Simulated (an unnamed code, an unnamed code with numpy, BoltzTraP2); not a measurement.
# Carriers in TlAgCl2 (invented, CuAu-ordered zincblende type), part 3 of 3

Aim: where do the bands of TlAgCl2 (invented, CuAu-ordered zincblende type) have their extrema, how heavy are electrons and holes, and what Seebeck coefficient follows?

unnamed code; DFT PBE, scalar-relativistic, plane waves, PAW.

So far, gap on the ground-state mesh (eV): step 2 (a first look on a coarse mesh) 1.85; step 3 (rough relaxation) 2.47; step 4 (relaxation) 2.45; step 5 (tighter thresholds) 2.48; step 9 (curvature at the band edges) 2.48.

### Step 10. Boltzmann transport at constant relaxation time

Boltzmann transport with one relaxation time: doping only moves the chemical potential, and τ drops out of the Seebeck and Hall coefficients.

This step: DFT PBE, scalar-relativistic, plane waves, PAW (unnamed code with numpy post-processing).

This step gave:

```
hole density-of-states mass at 300 K     : 3.94 m_e, all valleys
electron density-of-states mass at 300 K : 0.505 m_e, all valleys; rough where light
gap used                                 : 2.465 eV
```

Rigid bands, constant relaxation time; rows that the mesh does not resolve are left out; y agrees with x. Transport, by row, the first 40 of 48 rows:

| T (K) | doping (cm^-3, + holes) | mu - E_VBM (eV) | S x (uV/K) | S z (uV/K) | sigma/tau x (1/(Ω m s)) | sigma/tau z (1/(Ω m s)) | kappa_e/tau x (W/(m K s)) | kappa_e/tau z (W/(m K s)) | S² sigma/tau x (W/(m K² s)) | S² sigma/tau z (W/(m K² s)) | R_H, B along z (cm³/C) | Lorenz number (1e-8 V²/K²) | conductivity mass (m_e) | minority/majority carriers | mean S with tau ~ 1/DOS (uV/K) |
| --- | --- | --- | --- | --- | --- | --- | --- | --- | --- | --- | --- | --- | --- | --- | --- |
| 300 | -1.00e21 | 2.967 | -36.6 | -25.5 | 3.68e19 | 2.68e19 | 2.75e14 | 1.95e14 | 4.92e10 | 1.74e10 | -0.00559 | 2.48 | 0.843 | 2.80e-51 | 24.8 |
| 300 | -3.00e20 | 2.748 | -38.2 | -34.5 | 1.37e19 | 1.19e19 | 9.79e13 | 8.41e13 | 2.01e10 | 1.41e10 | -0.0205 | 2.37 | 0.645 | 4.50e-47 | -16.2 |
| 300 | -1.00e20 | 2.607 | -74.1 | -70.9 | 4.95e18 | 4.59e18 | 3.34e13 | 3.04e13 | 2.72e10 | 2.31e10 | -0.0619 | 2.24 | 0.583 | 3.20e-44 | -44.2 |
| 300 | -3.00e19 | 2.523 | -137.8 | -137.1 | 1.56e18 | 1.47e18 | 9.71e12 | 8.92e12 | 2.96e10 | 2.76e10 | -0.208 | 2.06 | 0.553 | 2.70e-42 | -96.8 |
| 300 | -1.00e19 | 2.478 | -215.9 | -216.7 | 5.33e17 | 5.00e17 | 3.13e12 | 2.88e12 | 2.48e10 | 2.34e10 | -0.625 | 1.95 | 0.54 | 4.70e-41 | -168.6 |
| 300 | -3.00e18 | 2.44 | -312.9 | -314 | 1.62e17 | 1.51e17 | 9.23e11 | 8.52e11 | 1.58e10 | 1.49e10 | -2.09 | 1.9 | 0.535 | 6.70e-40 | -262.2 |
| 300 | -1.00e18 | 2.41 | -405.5 | -406.7 | 5.41e16 | 5.05e16 | 3.06e11 | 2.82e11 | 8.89e9 | 8.36e9 | -6.26 | 1.88 | 0.533 | 6.50e-39 | -353.6 |
| 300 | -1.00e17 | 2.349 | -603 | -604.2 | 5.42e15 | 5.06e15 | 3.05e10 | 2.82e10 | 1.97e9 | 1.85e9 | -62.6 | 1.87 | 0.532 | 6.70e-37 | -550.6 |
| 300 | 1.00e17 | 0.196 | 852.5 | 821.6 | 7.96e14 | 2.52e15 | 4.14e9 | 1.03e10 | 5.78e8 | 1.70e9 | 58.5 | 1.5 | 2.06 | 6.80e-37 | 816 |
| 300 | 1.00e18 | 0.1365 | 654.1 | 623.2 | 7.96e15 | 2.52e16 | 4.14e10 | 1.03e11 | 3.41e9 | 9.77e9 | 5.85 | 1.5 | 2.06 | 6.80e-39 | 617.6 |
| 300 | 3.00e18 | 0.1079 | 559.4 | 528.5 | 2.39e16 | 7.55e16 | 1.24e11 | 3.08e11 | 7.48e9 | 2.11e10 | 1.95 | 1.51 | 2.06 | 7.50e-40 | 522.9 |
| 300 | 1.00e19 | 0.0764 | 455.8 | 424.8 | 7.98e16 | 2.51e17 | 4.16e11 | 1.03e12 | 1.66e10 | 4.53e10 | 0.585 | 1.51 | 2.06 | 6.60e-41 | 419.2 |
| 300 | 3.00e19 | 0.0468 | 361.3 | 330.3 | 2.40e17 | 7.50e17 | 1.26e12 | 3.12e12 | 3.14e10 | 8.18e10 | 0.195 | 1.53 | 2.06 | 7.00e-42 | 324.6 |
| 300 | 1.00e20 | 0.0113 | 258.2 | 227.2 | 8.16e17 | 2.46e18 | 4.39e12 | 1.07e13 | 5.44e10 | 1.27e11 | 0.0584 | 1.59 | 2.07 | 5.30e-43 | 221.2 |
| 300 | 3.00e20 | -0.0301 | 166.7 | 136.3 | 2.56e18 | 6.97e18 | 1.46e13 | 3.41e13 | 7.10e10 | 1.29e11 | 0.0194 | 1.75 | 2.1 | 3.60e-44 | 128.8 |
| 300 | 1.00e21 | -0.1087 | 82.1 | 55.9 | 9.17e18 | 1.89e19 | 5.96e13 | 1.14e14 | 6.19e10 | 5.91e10 | 0.00581 | 2.09 | 2.27 | 5.20e-46 | 43.6 |
| 600 | -1.00e21 | 2.941 | -65.8 | -47.6 | 3.48e19 | 2.51e19 | 5.20e14 | 3.59e14 | 1.50e11 | 5.67e10 | -0.00555 | 2.47 | 0.894 | 8.90e-26 | 35.9 |
| 600 | -3.00e20 | 2.735 | -80 | -70.9 | 1.33e19 | 1.14e19 | 1.92e14 | 1.53e14 | 8.53e10 | 5.71e10 | -0.0204 | 2.35 | 0.667 | 1.60e-23 | -29.3 |
| 600 | -1.00e20 | 2.589 | -134.4 | -127.9 | 4.82e18 | 4.36e18 | 6.13e13 | 5.23e13 | 8.70e10 | 7.14e10 | -0.062 | 2.08 | 0.604 | 8.10e-22 | -86.4 |
| 600 | -3.00e19 | 2.489 | -218.8 | -214.1 | 1.50e18 | 1.38e18 | 1.78e13 | 1.54e13 | 7.17e10 | 6.34e10 | -0.207 | 1.94 | 0.579 | 1.90e-20 | -165.8 |
| 600 | -1.00e19 | 2.42 | -306.9 | -302.9 | 5.06e17 | 4.68e17 | 5.86e12 | 5.09e12 | 4.76e10 | 4.30e10 | -0.623 | 1.89 | 0.571 | 2.10e-19 | -251.5 |
| 600 | -3.00e18 | 2.353 | -408.1 | -404.5 | 1.52e17 | 1.41e17 | 1.75e12 | 1.52e12 | 2.54e10 | 2.31e10 | -2.08 | 1.87 | 0.568 | 2.60e-18 | -351.7 |
| 600 | -1.00e18 | 2.295 | -502.1 | -498.5 | 5.09e16 | 4.72e16 | 5.82e11 | 5.06e11 | 1.28e10 | 1.17e10 | -6.24 | 1.87 | 0.567 | 2.40e-17 | -445.4 |
| 600 | -1.00e17 | 2.176 | -700.2 | -696.7 | 5.09e15 | 4.72e15 | 5.81e10 | 5.06e10 | 2.50e9 | 2.29e9 | -62.4 | 1.86 | 0.567 | 2.40e-15 | -643.3 |
| 600 | 1.00e17 | 0.4354 | 925.4 | 884.6 | 8.58e14 | 2.04e15 | 8.76e9 | 1.47e10 | 7.35e8 | 1.59e9 | 57.8 | 1.43 | 2.25 | 2.40e-15 | 871.6 |
| 600 | 1.00e18 | 0.3163 | 727 | 686.2 | 8.58e15 | 2.04e16 | 8.76e10 | 1.47e11 | 4.53e9 | 9.59e9 | 5.78 | 1.43 | 2.25 | 2.40e-17 | 673.2 |
| 600 | 3.00e18 | 0.2594 | 632.4 | 591.5 | 2.57e16 | 6.11e16 | 2.63e11 | 4.42e11 | 1.03e10 | 2.14e10 | 1.93 | 1.43 | 2.25 | 2.70e-18 | 578.5 |
| 600 | 1.00e19 | 0.1968 | 528.7 | 487.8 | 8.58e16 | 2.03e17 | 8.78e11 | 1.48e12 | 2.40e10 | 4.84e10 | 0.578 | 1.44 | 2.26 | 2.40e-19 | 474.8 |
| 600 | 3.00e19 | 0.139 | 434.1 | 393.2 | 2.58e17 | 6.07e17 | 2.64e12 | 4.43e12 | 4.86e10 | 9.39e10 | 0.193 | 1.44 | 2.26 | 2.60e-20 | 380.1 |
| 600 | 1.00e20 | 0.0733 | 330.9 | 290 | 8.63e17 | 1.99e18 | 8.94e12 | 1.48e13 | 9.45e10 | 1.67e11 | 0.0577 | 1.47 | 2.27 | 2.20e-21 | 276.4 |
| 600 | 3.00e20 | 0.0066 | 238 | 197 | 2.62e18 | 5.70e18 | 2.78e13 | 4.48e13 | 1.48e11 | 2.21e11 | 0.0192 | 1.53 | 2.32 | 2.00e-22 | 182.2 |
| 600 | 1.00e21 | -0.0896 | 142.9 | 101.7 | 8.78e18 | 1.60e19 | 9.94e13 | 1.44e14 | 1.79e11 | 1.65e11 | 0.00568 | 1.7 | 2.52 | 9.40e-24 | 82.6 |
| 900 | -1.00e21 | 2.902 | -91.7 | -71.4 | 3.16e19 | 2.27e19 | 6.59e14 | 4.64e14 | 2.66e11 | 1.16e11 | -0.00566 | 2.3 | 0.983 | 4.50e-17 | 23.5 |
| 900 | -3.00e20 | 2.704 | -124.8 | -109.2 | 1.24e19 | 1.03e19 | 2.66e14 | 1.97e14 | 1.93e11 | 1.22e11 | -0.0206 | 2.31 | 0.723 | 1.90e-15 | -47.6 |
| 900 | -1.00e20 | 2.555 | -187.1 | -175.1 | 4.54e18 | 3.98e18 | 8.95e13 | 6.93e13 | 1.59e11 | 1.22e11 | -0.0623 | 2.11 | 0.648 | 4.00e-14 | -120.2 |
| 900 | -3.00e19 | 2.433 | -277.5 | -267.3 | 1.41e18 | 1.26e18 | 2.64e13 | 2.08e13 | 1.09e11 | 9.01e10 | -0.208 | 2.01 | 0.622 | 6.40e-13 | -211.2 |
| 900 | -1.00e19 | 2.339 | -368 | -358.4 | 4.75e17 | 4.27e17 | 8.76e12 | 6.92e12 | 6.43e10 | 5.49e10 | -0.625 | 1.97 | 0.614 | 6.40e-12 | -301.5 |
| 900 | -3.00e18 | 2.243 | -470.3 | -460.9 | 1.43e17 | 1.29e17 | 2.62e12 | 2.07e12 | 3.16e10 | 2.74e10 | -2.08 | 1.96 | 0.611 | 7.40e-11 | -403.6 |
| 900 | -1.00e18 | 2.156 | -564.5 | -555.2 | 4.77e16 | 4.30e16 | 8.73e11 | 6.91e11 | 1.52e10 | 1.33e10 | -6.25 | 1.96 | 0.61 | 6.80e-10 | -497.8 |
| 900 | -1.00e17 | 1.977 | -762.8 | -753.4 | 4.78e15 | 4.30e15 | 8.72e10 | 6.91e10 | 2.78e9 | 2.44e9 | -62.5 | 1.95 | 0.61 | 6.80e-8 | -696 |

Mean of the diagonal. Table of Seebeck coefficient by p-type doping:

| p-type doping (cm^-3) | 300 K (μV/K) | 600 K (μV/K) | 900 K (μV/K) |
| --- | --- | --- | --- |
| 1.0e17 | 842 | 912 | 956 |
| 1.0e18 | 644 | 713 | 758 |
| 3.0e18 | 549 | 619 | 663 |
| 1.0e19 | 445 | 515 | 560 |
| 3.0e19 | 351 | 420 | 465 |
| 1.0e20 | 248 | 317 | 362 |
| 3.0e20 | 156 | 224 | 269 |
| 1.0e21 | 73.4 | 129 | 171 |

The density of states has structure finer than the step of the table below, so its rows give means over 0.2 eV, whole bins alone (the curve runs from -1.5 to 3.96 eV). Peaks (eV: height): -1.40: 11.2, -0.58: 9.56, 3.18: 6.11.

Table of density of states by energy, zero at the valence-band maximum; means over each step:

| energy (eV) | density of states (states/eV/cell) |
| --- | --- |
| -1.4 | 9.01 |
| -1.2 | 4.38 |
| -1.0 | 3.02 |
| -0.8 | 4.34 |
| -0.6 | 8.20 |
| -0.4 | 7.29 |
| -0.2 | 2.36 |
| 0.0 | 0.608 |
| 0.2 | 0 |
| 0.4 | 0 |
| 0.6 | 0 |
| 0.8 | 0 |
| 1.0 | 0 |
| 1.2 | 0 |
| 1.4 | 0 |
| 1.6 | 0 |
| 1.8 | 0 |
| 2.0 | 0 |
| 2.2 | 0 |
| 2.4 | 0.00730 |
| 2.6 | 0.146 |
| 2.8 | 0.290 |
| 3.0 | 1.18 |
| 3.2 | 4.49 |
| 3.4 | 2.89 |
| 3.6 | 1.35 |
| 3.8 | 1.41 |

Settings: bands on 12×12×10 points, 1095 star functions (5 a point), sums on 72×72×55; no shift of the gap.

The thermal density-of-states mass of electrons, 0.51 mₑ, agrees with 0.51 mₑ from the curvature and the valley count.

### Step 11. BoltzTraP2

BoltzTraP2 reads the same dense bands, as an independent check.

This step: DFT PBE, scalar-relativistic, plane waves, PAW; rigid bands, constant relaxation time (BoltzTraP2 26.3.1).

Command:

```
$ btp2 -vv -n 2 interpolate -m 3 -e -0.12 -E 0.12 boltztrap.boltztrap
$ btp2 -vv -n 2 integrate interpolation.bt2 200:900:200
```

Numbers of over 12 decimals in the logs are rounded to 6 here.

Output:

```text
[... loader messages cut ...]
INFO    │ successfully loaded a VASP calculation
INFO    │ Fermi energy: 0.150043
INFO    │ Number of independent second-order linear response tensors: 2
INFO    │ Nvalence (before BANDANA) = 46.0
INFO    │ BANDANA output
INFO    │ 17 0.025004 0.046513 True
INFO    │ 18 0.035091 0.053047 True
INFO    │ 19 0.037913 0.062626 True
INFO    │ 20 0.039428 0.089328 True
INFO    │ 21 0.068284 0.089577 True
INFO    │ 22 0.081867 0.104739 True
INFO    │ 23 0.195345 0.248888 True
INFO    │ 24 0.220933 0.280445 True
INFO    │ 25 0.258458 0.315610 True
INFO    │ Nvalence (after BANDANA chops off low and high lying bands) = 12.0
INFO    │ there are 168 irreducible k points in the input
INFO    │ 504 irreducible k points have been requested
INFO    │ 16 unique rotations
INFO    │ 8064 total k points in the sphere
INFO    │ 637 irreducible k points have been generated
INFO    │ the interpolation took 0.0552 s
INFO    │ about to save the results to <dir>
INFO    │ saving the results took 0.0264 s
INFO    │ successfully loaded a BT2 calculation
INFO    │ Fermi energy: 0.150043
INFO    │ sucessfully loaded interpolation.bt2
INFO    │ rebuilding the bands took 0.119 s
INFO    │ computing the DOS took 0.0655 s
INFO    │ smoothing the DOS took 0.000725 s
INFO    │ Temperatures: [200. 400. 600. 800.]
INFO    │ Fermi level from DFT: 0.150043
INFO    │ Refined Fermi level: 0.150071
INFO    │ Intrinsic chemical potential for each T: [0.15007055 0.15007055 0.15007055 0.15007055]
INFO    │ Chemical potentials: [0.04830776 0.04862429 0.04894081 0.04925734 0.04957386 0.04989039
INFO    │  ...
INFO    │ computing the FD moments took 0.293 s
INFO    │ trace output file: interpolation.trace
INFO    │ conductivity/seebeck output file: interpolation.condtens
INFO    │ Hall coefficient output file: interpolation.halltens
INFO    │ JSON output file: interpolation.btj
```

The job ended after 3.6 s (2 threads of Arm Neoverse V2, shared host; peak memory 0.78 GiB; 3.8 s of CPU time).

Resolved: 1.6 or more steps of the interpolation mesh to the thermal or Fermi wavevector, and some 400 points in the thermal shell; interpolated between the rows of .condtens and .halltens to the stated doping; y agrees with x. Transport, by row, the first 40 of 48 rows:

| T (K) | doping (cm^-3, + holes) | mu - E_VBM (eV) | S x (uV/K) | S z (uV/K) | sigma/tau x (1/(Ω m s)) | sigma/tau z (1/(Ω m s)) | kappa_e/tau x (W/(m K s)) | kappa_e/tau z (W/(m K s)) | R_H xyz, B along z (cm³/C) | resolved by the mesh |
| --- | --- | --- | --- | --- | --- | --- | --- | --- | --- | --- |
| 200 | -1.00e21 | 2.971 | -23.2 | -9 | 3.51e19 | 2.71e19 | 1.92e14 | 1.32e14 | -0.00601 | no |
| 200 | -3.00e20 | 2.75 | -22.6 | -13.5 | 1.46e19 | 1.12e19 | 6.40e13 | 5.96e13 | -0.0201 | no |
| 200 | -1.00e20 | 2.61 | -59.4 | -36.2 | 5.20e18 | 4.88e18 | 2.28e13 | 2.16e13 | -0.0591 | no |
| 200 | -3.00e19 | 2.532 | -110.8 | -93.3 | 1.60e18 | 1.45e18 | 6.49e12 | 6.86e12 | -0.205 | no |
| 200 | -1.00e19 | 2.49 | -165.4 | -168.7 | 5.01e17 | 4.80e17 | 2.40e12 | 1.98e12 | -0.679 | no |
| 200 | -1.00e18 | 2.438 | -344.2 | -340.5 | 5.26e16 | 4.94e16 | 2.04e11 | 2.10e11 | -6.69 | no |
| 200 | 1.00e18 | 0.0829 | 613.7 | 586 | 7.40e15 | 2.65e16 | 2.60e10 | 7.59e10 | 5.66 | yes |
| 200 | 1.00e19 | 0.0426 | 415.5 | 387.9 | 7.43e16 | 2.64e17 | 2.63e11 | 7.62e11 | 0.565 | yes |
| 200 | 3.00e19 | 0.0224 | 321.2 | 293.6 | 2.25e17 | 7.89e17 | 8.05e11 | 2.31e12 | 0.188 | yes |
| 200 | 1.00e20 | -0.0032 | 219.1 | 190.5 | 7.72e17 | 2.59e18 | 2.85e12 | 8.10e12 | 0.0565 | yes |
| 200 | 3.00e20 | -0.0371 | 129.7 | 105.8 | 2.51e18 | 7.21e18 | 9.99e12 | 2.74e13 | 0.0189 | no |
| 200 | 1.00e21 | -0.1116 | 57.1 | 39 | 9.34e18 | 2.00e19 | 4.20e13 | 8.50e13 | 0.0058 | yes |
| 400 | -1.00e21 | 2.96 | -46.1 | -31.9 | 3.61e19 | 2.64e19 | 3.70e14 | 2.55e14 | -0.00559 | yes |
| 400 | -3.00e20 | 2.746 | -52.3 | -47.4 | 1.38e19 | 1.16e19 | 1.26e14 | 1.11e14 | -0.0203 | no |
| 400 | -1.00e20 | 2.603 | -94.1 | -91 | 5.02e18 | 4.59e18 | 4.23e13 | 3.77e13 | -0.0608 | no |
| 400 | -3.00e19 | 2.515 | -172.3 | -170.9 | 1.56e18 | 1.42e18 | 1.23e13 | 1.13e13 | -0.205 | no |
| 400 | -1.00e19 | 2.462 | -255.7 | -253.3 | 5.16e17 | 4.78e17 | 4.08e12 | 3.74e12 | -0.632 | no |
| 400 | -1.00e18 | 2.375 | -447.1 | -444.7 | 5.17e16 | 4.80e16 | 4.06e11 | 3.74e11 | -6.4 | no |
| 400 | 1.00e18 | 0.1933 | 683.9 | 649.8 | 8.36e15 | 2.34e16 | 5.78e10 | 1.25e11 | 5.74 | yes |
| 400 | 1.00e19 | 0.1134 | 485.6 | 451.5 | 8.37e16 | 2.33e17 | 5.82e11 | 1.26e12 | 0.574 | yes |
| 400 | 3.00e19 | 0.0744 | 391.1 | 357 | 2.52e17 | 6.96e17 | 1.76e12 | 3.79e12 | 0.191 | yes |
| 400 | 1.00e20 | 0.0288 | 287.8 | 254.1 | 8.51e17 | 2.28e18 | 6.03e12 | 1.28e13 | 0.0574 | yes |
| 400 | 3.00e20 | -0.021 | 195.3 | 162.6 | 2.63e18 | 6.53e18 | 1.95e13 | 3.95e13 | 0.0191 | yes |
| 400 | 1.00e21 | -0.1044 | 104.9 | 73.2 | 9.15e18 | 1.82e19 | 7.54e13 | 1.29e14 | 0.00574 | yes |
| 600 | -1.00e21 | 2.941 | -65.5 | -47.8 | 3.48e19 | 2.51e19 | 5.20e14 | 3.59e14 | -0.00555 | yes |
| 600 | -3.00e20 | 2.735 | -80.2 | -71.5 | 1.33e19 | 1.13e19 | 1.91e14 | 1.54e14 | -0.0204 | yes |
| 600 | -1.00e20 | 2.59 | -133.2 | -128 | 4.86e18 | 4.38e18 | 6.14e13 | 5.18e13 | -0.0614 | no |
| 600 | -3.00e19 | 2.489 | -219.6 | -216.1 | 1.51e18 | 1.38e18 | 1.76e13 | 1.52e13 | -0.205 | yes |
| 600 | -1.00e19 | 2.42 | -308.2 | -304.8 | 5.06e17 | 4.63e17 | 5.81e12 | 5.07e12 | -0.622 | yes |
| 600 | -1.00e18 | 2.296 | -503.5 | -500.1 | 5.08e16 | 4.66e16 | 5.77e11 | 5.06e11 | -6.25 | yes |
| 600 | 1.00e18 | 0.316 | 726.9 | 687.1 | 8.64e15 | 2.03e16 | 8.72e10 | 1.47e11 | 5.71 | yes |
| 600 | 1.00e19 | 0.1966 | 528.7 | 488.8 | 8.64e16 | 2.03e17 | 8.79e11 | 1.47e12 | 0.571 | yes |
| 600 | 3.00e19 | 0.1388 | 434.1 | 394.2 | 2.60e17 | 6.05e17 | 2.65e12 | 4.42e12 | 0.19 | yes |
| 600 | 1.00e20 | 0.073 | 330.9 | 291 | 8.70e17 | 1.99e18 | 8.95e12 | 1.48e13 | 0.0571 | yes |
| 600 | 3.00e20 | 0.0063 | 237.9 | 198 | 2.64e18 | 5.70e18 | 2.78e13 | 4.45e13 | 0.019 | yes |
| 600 | 1.00e21 | -0.0896 | 142.7 | 102 | 8.82e18 | 1.61e19 | 9.94e13 | 1.43e14 | 0.00566 | yes |
| 800 | -1.00e21 | 2.917 | -83.3 | -63.5 | 3.27e19 | 2.36e19 | 6.25e14 | 4.37e14 | -0.00562 | yes |
| 800 | -3.00e20 | 2.716 | -110 | -96.6 | 1.28e19 | 1.07e19 | 2.47e14 | 1.86e14 | -0.0205 | yes |
| 800 | -1.00e20 | 2.569 | -169.2 | -160.2 | 4.68e18 | 4.14e18 | 8.09e13 | 6.40e13 | -0.0618 | no |
| 800 | -3.00e19 | 2.454 | -259 | -251.9 | 1.45e18 | 1.30e18 | 2.35e13 | 1.90e13 | -0.206 | yes |

Where its mesh resolves the carriers it lies within 2 µV/K of the own sums, in the mean over directions.

### Step 12. Outcome

| Property | Result |
| --- | --- |
| gap | 2.465 eV, indirect |
| valence-band maximum | k = (0.08, 0.08, -0.5) |
| conduction-band minimum | Z |
| electron masses (mₑ) | 0.501, 0.501, 0.517 |
| hole masses (mₑ) | 0.958, 2.86, 3.07 |
| hole valleys | 4 |
| Seebeck coefficient at 300 K, n-type 1e19 cm⁻³ (x, y, z) | -216, -216, -217 µV/K |
| Seebeck coefficient at 300 K, p-type 1e19 cm⁻³ (x, y, z) | 456, 456, 425 µV/K |

What this shows: TlAgCl2 (invented, CuAu-ordered zincblende type) has an indirect gap of 2.47 eV at this level, from k = (0.08, 0.08, -0.5) to Z, with conductivity masses of 0.51 mₑ (from the curvature) for electrons and 1.8 mₑ for holes. The conduction valley is nearly isotropic. At 1e20 cm⁻³ and 300 K the power factor over τ is larger for holes, by a factor of 3.0; equal relaxation times are assumed, which favours heavy bands. BoltzTraP2 and the finer own interpolation differ by 0 µV/K in the median over 11 shared points, 2 at most. Between 1e17 and 1e18 cm⁻³ the Seebeck coefficient of holes falls by 198 µV/K, the (k/e) ln 10 = 198 µV/K a decade of a non-degenerate gas. At 300 K and 1e18 cm⁻³ the holes give a Lorenz number of 1.50e-8 V²/K², against 1.86e-8 for one parabolic band: bands that are flat along one direction or narrow against kT pull it down (1.49e-8 in two dimensions). Semilocal functionals usually give gaps that are too small, and light masses that are too light along with them. Spin–orbit coupling is left out, which can shift and split bands of the heavier elements. The structure was built on a prototype and is not known to exist; its stability against other structures was not tested.

[Launcher and loader lines and one remark on files are left out of these logs.]

[Logs are printed without paths, hosts, clocks, repeated set-up lines and the standing remarks that a program may print on its own settings, such as how far it seeks lower states.]

[Hosts, paths, dates, database ids (printed as entryN), source tags and the programs' standing remarks are cut or masked in the printed files.]
